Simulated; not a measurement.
# (BP)2(GaN)1 [001] superlattice, started as zinc blende: following an unstable mode, part 2 of 2

Wanted: the energy along a soft mode of (BP)2(GaN)1 [001] superlattice, started as zinc blende and the structure at the end.

DFT LDA, scalar-relativistic, plane waves, PAW.

So far. Step 5 (Energy along the mode, all amplitudes (two of the runs …): The lowest of the steps tried is at 0.08 Å, 0.233 meV/atom below the parent; the bottom of the well need not coincide with a step. Step 7 (The new phase in its own primitive cell): The largest force component left is 0.66 meV/Å and the pressure is 0.000 GPa, within the tolerances set. The cell now holds 13.19 Å³/atom.

The structure was built from a prototype and need not be the compound's stable phase.

## (8) Modes of the new phase, k-mesh 10×10×8, occupations fixed

A relaxed structure may still be a saddle point, so its zone-centre modes are computed. The response to a homogeneous field gives the Born charges and the dielectric tensor.

File input.yaml:

```yaml
crystal:
  lattice:
    - [7.1853154841, -1.5951534247, 0.0035445714]
    - [7.1853154841, 1.5951534247, 0.0035445714]
    - [-0.0021660053, 0.0, 3.4532386705]
  atoms:
    - { symbol: B, position: [0.0087101487, 0.0087101487, 0.2100624214] }
    - { symbol: B, position: [0.6616648603, 0.6616648603, 0.7100538572] }
    - { symbol: Ga, position: [0.3428011416, 0.3428011416, 0.2101716205] }
    - { symbol: "N", position: [0.9136848858, 0.9136848858, 0.2101730695] }
    - { symbol: P, position: [0.5850002072, 0.5850002072, 0.2100101819] }
    - { symbol: P, position: [0.2381387565, 0.2381387565, 0.7101119642] }
kpoints:
  mp_grid: { grid: [10, 10, 8] }
hamiltonian:
  xc: lda
scf:
  occupations: { method: fixed }
output:
  eigenvalues: true
phonons:
  method: dfpt
  dielectric: true
  rigid_motions: translations
```

Run with:

```console
> dft run input.yaml --threads 8 --pin off --max-ram 14336MiB --backend cpu --events-out ev --progress --plain --runs-dir out
```

Elapsed: 5.1 min, on 8 threads of Arm Neoverse V2, shared host; peak memory 4.5 GiB; 37 min of CPU time.

This step gave:

* sum-rule residual before enforcement: 1.26e-4 eV/Å²
* miss of the charge sum rule: 0.008331 e
* estimated error of the dielectric tensor: 0.03733
* estimated error of the Born charges: 0.02490 e
* point group: m
* highest optical mode at the zone centre (no LO-TO term): 1425 cm⁻¹
* lowest optical zone-centre mode: 121.2 cm⁻¹
* mean high-frequency dielectric constant: 8.201
* largest Born charge (third of the trace): 2.626 e
* mean static dielectric constant: 10.02
* top of the zone-centre spectrum with the field: 1463 cm⁻¹

Patterns of degenerate modes are one choice out of their space. Modes at Γ, with each element's share of the kinetic energy:

```tsv
mode	frequency (cm⁻¹)	symmetry	B %	Ga %	N %	P %
1	0.0	acoustic	13	42	8	37
2	0.0	acoustic	13	42	8	37
3	0.0	acoustic	13	42	8	37
4	121.2	A'	16	34	0	51
5	174.8	A''	11	45	4	39
6	250.8	A'	9	1	78	12
7	253.3	A''	24	1	0	75
8	340.7	A'	7	54	1	39
9	382.6	A'	5	23	2	70
10	422.0	A'	11	0	7	82
11	452.3	A'	87	0	7	5
12	588.0	A'	71	0	4	25
13	625.8	A'	28	5	43	24
14	649.3	A''	7	11	76	5
15	733.4	A'	82	0	0	18
16	751.2	A''	73	0	5	22
17	833.1	A''	72	0	6	21
18	1424.7	A'	59	0	41	0
```

Displacements in mode 4 (121.2 cm⁻¹), the largest set to 1:
```
B1   0.00  0.00  0.71
B2   0.00  0.00  0.67
Ga3  0.00  0.00 -0.56
N4   0.00  0.00  0.04
P5   0.00  0.00  1.00
P6   0.00  0.00 -0.24
```

Displacements in mode 17 (833.1 cm⁻¹), the largest set to 1:
```
B1   0.00  1.00  0.00
B2   0.00  0.64  0.00
Ga3  0.00  0.03  0.00
N4   0.00 -0.31  0.00
P5   0.00 -0.35  0.00
P6   0.00 -0.16  0.00
```

Optical modes at the zone centre, without and with the macroscopic field of the longitudinal modes; each column is sorted by frequency, so a row need not hold one and the same mode. Modes with and without the field, by row:

```tsv
rank among optical modes	no field (cm⁻¹)	q along (1, 0, 0) (cm⁻¹)	q along (0, 1, 0) (cm⁻¹)	q along (0, 0, 1) (cm⁻¹)
1	121.2	121.2	121.2	128.4
2	174.8	174.8	175.7	174.8
3	250.8	250.8	250.8	253.3
4	253.3	253.3	253.7	266.6
5	340.7	353.4	340.7	340.7
6	382.6	382.6	382.6	392
7	422	422	422	422
8	452.3	452.3	452.3	459.2
9	588	588	588	592.1
10	625.8	638.9	625.8	625.8
11	649.3	649.3	661.1	649.3
12	733.4	734.2	733.4	733.4
13	751.2	751.2	754.7	751.2
14	833.1	833.1	847.1	833.1
15	1425	1463	1425	1425
```

Born charge (rows field, columns displacement) (e), principal values of the symmetric part by kind of site:

```tsv
atom	atoms with these values	low	middle	high	mean
B1	1	-0.66	1.21	2.25	0.93
B2	1	0.15	0.20	0.80	0.38
Ga3	1	2.01	2.58	3.28	2.63
N4	1	-4.33	-2.18	-1.21	-2.57
P5	1	-0.82	-0.29	-0.25	-0.45
P6	1	-1.27	-1.11	-0.36	-0.92
```

In full for B2:

```
0.20 0.00 0.00
0.00 0.15 0.00
0.00 0.00 0.80
```

High-frequency dielectric tensor:

```
9.09 0.00 0.00
0.00 7.79 0.00
0.00 0.00 7.72
```

Static dielectric tensor (ions relaxed, fixed cell):

```
10.78  0.00  0.00
 0.00  8.54  0.00
 0.00  0.00 10.74
```

Transverse modes. Infrared lines, with heights relative to the strongest:

```tsv
position (cm⁻¹)	label	relative intensity
121	A'	1.8
175	A''	0.3
251	A'	7.1
253	A''	0.2
341	A'	9.1
383	A'	5.7
422	A'	0.0
452	A'	4.2
588	A'	3.4
626	A'	16
649	A''	14
733	A'	1.0
751	A''	4.4
833	A''	17
1425	A'	100
```

Before it was imposed, the acoustic sum rule was missed by 1.3e-4 eV/Å² and the charge sum rule by 0.0083 e. Small misses are needed for a sound result but don't prove that mesh and cutoff are converged. The lowest optical mode is real, 121 cm⁻¹.

The log warns of the k mesh: “the force constants stand on the 10×10×8 k-mesh, whose period is 10.62 times the interband length at k = (-0.5000, -0.5000, 0.0000), direct gap 0.577 eV, under 14: take them and everything formed from them as unconverged”.

## (9) The phases reached

The phases reached along the modes that were followed are set side by side.

Energies are those of the first relaxation, on the mesh of the frozen mode; space group, volume and gap are those of the last relaxation. Phases, by row:

```tsv
mode frozen in	space group	energy from parent (meV/atom)	volume (Å³/atom)	gap on mesh (eV)	lowest zone-centre optical mode (cm⁻¹)	largest shift (Å)
parent	Imm2	0	11.39	0	–	–
q = (0, 0, 0), 118i cm⁻¹	Amm2	-95.13	13.19	0.282	121.2	0.834
```

## (10) Outcome

| Item | Value |
| --- | --- |
| unstable mode of the parent | q = (0, 0, 0), 118i cm⁻¹ |
| depth at the lowest point sampled | 0.233 meV/atom |
| largest atomic shift at that point | 0.08 Å |
| space group reached (within 0.01 Å) | Amm2 |
| energy gained over the parent (first relaxation, on the mesh of the frozen mode) | 95.1 meV/atom |
| volume per atom, phase reached | 13.2 Å³ |
| gap on the k-mesh, phase reached | 0.282 eV |
| lowest optical zone-centre mode, phase reached | 121 cm⁻¹ |
| highest optical mode at the zone centre (no LO-TO term), phase reached | 1425 cm⁻¹ |

What this shows: Along this mode the structure falls into Amm2, 95.1 meV/atom below the parent. At the parent's cell the well is 0.233 meV/atom deep on the steps tried, with its lowest point at a shift of 0.08 Å. Relaxing atoms and cell changes the gain by +94.90 meV/atom against the lowest step (energies at zero smearing). Most of the total comes from this relaxation. The new phase has no imaginary mode at the zone centre of its cell; other wavevectors were not checked. How so shallow a well moves with the k mesh was not tested. Each path keeps the symmetry of its pattern, so a lower phase may lie along a pattern not tried. With the field response the log warns that the k mesh is coarse for the force constants too, so the frequencies may not be converged. With no gap, or one that is small against the smearing, the frequencies hang on the k mesh and the smearing, most of all near Kohn anomalies. The starting cell was built on a prototype and not taken from a measurement, so the phase need not exist.

[Logs are printed without paths, hosts, clocks, repeated set-up lines and the standing remarks that a program may print on its own settings, such as how far it seeks lower states.]

[Hosts, paths, dates, database ids (printed as entryN), source tags and the programs' standing remarks are cut or masked in the printed files.]
